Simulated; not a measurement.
# (AlAs)2(InP)1 [001] superlattice, started as zinc blende: phonon inputs changed, part 2 of 2

Wanted: the effect of changed and faulty phonon settings on (AlAs)2(InP)1 [001] superlattice, started as zinc blende.

DFT PBE, scalar-relativistic, plane waves, PAW.

So far: The starting structure; Linear response at the zone centre.

The structure was built from a prototype and need not be the compound's stable phase.

In doubt: the program warns that the response may not be converged on this k-mesh, which bears on the force constants and all frequencies.

## (2) Linear response at the zone centre (continued)

Without the LO-TO term. Patterns of degenerate modes are one choice out of their space. Modes at Γ, with each element's share of the kinetic energy:

| mode | frequency (cm⁻¹) | symmetry | Al % | As % | In % | P % |
| --- | --- | --- | --- | --- | --- | --- |
| 1 | 0.0 | acoustic | 15 | 43 | 33 | 9 |
| 2 | 0.0 | acoustic | 15 | 43 | 33 | 9 |
| 3 | 0.0 | acoustic | 15 | 43 | 33 | 9 |
| 4 | 69.0 | B1 | 17 | 44 | 34 | 5 |
| 5 | 71.7 | B2 | 13 | 33 | 48 | 6 |
| 6 | 91.7 | B2 | 25 | 70 | 4 | 0 |
| 7 | 110.2 | B1 | 45 | 18 | 0 | 36 |
| 8 | 150.9 | A1 | 6 | 56 | 38 | 0 |
| 9 | 196.1 | A1 | 10 | 67 | 13 | 10 |
| 10 | 208.6 | B1 | 0 | 67 | 33 | 0 |
| 11 | 273.7 | A1 | 18 | 15 | 16 | 50 |
| 12 | 291.0 | B2 | 10 | 7 | 13 | 70 |
| 13 | 320.9 | B2 | 66 | 23 | 1 | 11 |
| 14 | 321.6 | B1 | 71 | 27 | 0 | 1 |
| 15 | 338.5 | B2 | 71 | 24 | 1 | 4 |
| 16 | 352.1 | A1 | 80 | 17 | 0 | 3 |
| 17 | 387.2 | B1 | 51 | 0 | 0 | 49 |
| 18 | 389.2 | A1 | 70 | 2 | 0 | 28 |

Displacements in mode 4 (69.0 cm⁻¹), the largest set to 1:
```
Al1  0.73 -0.73  0.00
Al2  0.96 -0.96  0.00
As3  1.00 -1.00  0.00
As4 -0.60  0.60  0.00
In5 -0.83  0.83  0.00
P6   0.62 -0.62  0.00
```

Displacements in mode 14 (321.6 cm⁻¹), the largest set to 1:
```
Al1 -0.05  0.05  0.00
Al2  1.00 -1.00  0.00
As3 -0.37  0.37  0.00
As4 -0.05  0.05  0.00
In5  0.02 -0.02  0.00
P6   0.12 -0.12  0.00
```

Before it was imposed, the acoustic sum rule was missed by 7.3e-5 eV/Å² and the charge sum rule by 0.0094 e. Small misses are needed for a sound result but don't prove that mesh and cutoff are converged. The lowest optical mode is real, 69.0 cm⁻¹.

The log warns of the k mesh: “the force constants stand on the 8×8×8 k-mesh, whose period is 9.01 times the interband length at k = (0.0000, 0.0000, 0.0000), direct gap 1.127 eV, under 14: take them and everything formed from them as unconverged”.

## (3) Test: a key typed from memory

The change under test: a key typed from memory. Against the base run the input also has no field response, no Raman tensors and a cap on SCF iterations.

Contents of input.yaml:

```yaml
crystal:
  lattice:
    - [2.903627147, 2.903627147, 0.0]
    - [-2.8903346805, 2.8903346805, 0.0]
    - [2.8969809138, 0.0066462333, 8.7153091285]
  atoms:
    - { symbol: Al, position: [-0.0002157316, 0.0002157316, 0.0004314631] }
    - { symbol: Al, position: [0.3374084069, 0.6625915931, 0.3251831862] }
    - { symbol: As, position: [0.4188715887, 0.0811284113, 0.1622568227] }
    - { symbol: As, position: [0.7576359328, 0.7423640672, 0.4847281344] }
    - { symbol: In, position: [0.662524051, 0.337475949, 0.6749518979] }
    - { symbol: P, position: [0.0737757521, 0.4262242479, 0.8524484959] }
kpoints:
  mp_grid: { grid: [8, 8, 8] }
hamiltonian:
  xc: pbe
scf:
  occupations: { method: fixed }
  max_iter: 100
output:
  eigenvalues: true
phonons:
  method: dfpt
  tr2_ph: [2, 2, 2]
```

The run is started by

```
$ dft run input.yaml --threads 4 --pin off --max-ram 14336MiB --backend cpu --events-out ev --progress --plain --runs-dir out
```

Numbers of over 12 decimals in the logs are rounded to 6 here.

The log of the run:

```text
Error: YAML parse error: error: line 24 column 3: unknown field `tr2_ph`, expected one of method, supercell, amplitude, qpath, qmesh, interpolated_qmesh, qpoints, eigenvectors, temperatures, dr2_threshold, exx_dynamical_matrix_threshold, symmetry_images, mixed_precision, dielectric, raman, dynamical_quadrupoles, non_analytic_term, field_mesh, carrier_screening, isolated, response_accuracy, lo_to_directions, rigid_mot [...]
  --> <input>:24:3
   |
22 | phonons:
23 |   method: dfpt
24 |   tr2_ph: [2, 2, 2]
   |   ^ unknown field `tr2_ph`, expected one of method, supercell, amplitude, qpath, qmesh, interpolated_qmesh, qpoints, eigenvectors, temperatures, dr2_threshold, exx_dynamical_matrix_threshold, symmetry_images, mixed_precision, dielectric, raman, dynamical_quadrupoles, non_analytic_term, field_mesh, carrier_screening, isolated, response_accuracy, lo_to_directions, rigid_motions, displaced_sites, displacement_patterns, masses, electron_phonon_deformation_potentials, third_order, lattice_thermal_conductivity, electrical_resistivity, superconductivity, electron_phonon_force_constants, electron_occupations, carrier_mobility, self_consistent, thermal_expansion, commensurate_couplings
```

Elapsed: 0.02 s, on 4 threads of Arm Neoverse V1, shared host; peak memory 0.022 GiB.

The input was rejected at the start.

The program's message: “Error: YAML parse error: error: line 24 column 3: unknown field `tr2_ph`, expected one of method, supercell, amplitude, qpath, qmesh, interpolated_qmesh, qpoints, eigenvectors, temperatures, dr2_thres …”

A key was misspelt on purpose.

## (4) What came out

| Property | Result |
| --- | --- |
| highest optical mode at the zone centre (no LO-TO term), base | 389 cm⁻¹ |
| lowest optical zone-centre mode, base | 69.0 cm⁻¹ |

What this shows: With a key typed from memory the run was refused at the start: a misspelt key. With the field response the log warns that the k mesh is coarse for the force constants too, so the frequencies may not be converged. The starting cell was built on a prototype and not taken from a measurement, so the phase need not exist. These are harmonic frequencies at zero temperature: anharmonic shifts, linewidths and thermal expansion are left out.

[Logs are printed without paths, hosts, clocks, repeated set-up lines and the standing remarks that a program may print on its own settings, such as how far it seeks lower states.]

[Hosts, paths, dates, database ids (printed as entryN), source tags and the programs' standing remarks are cut or masked in the printed files.]
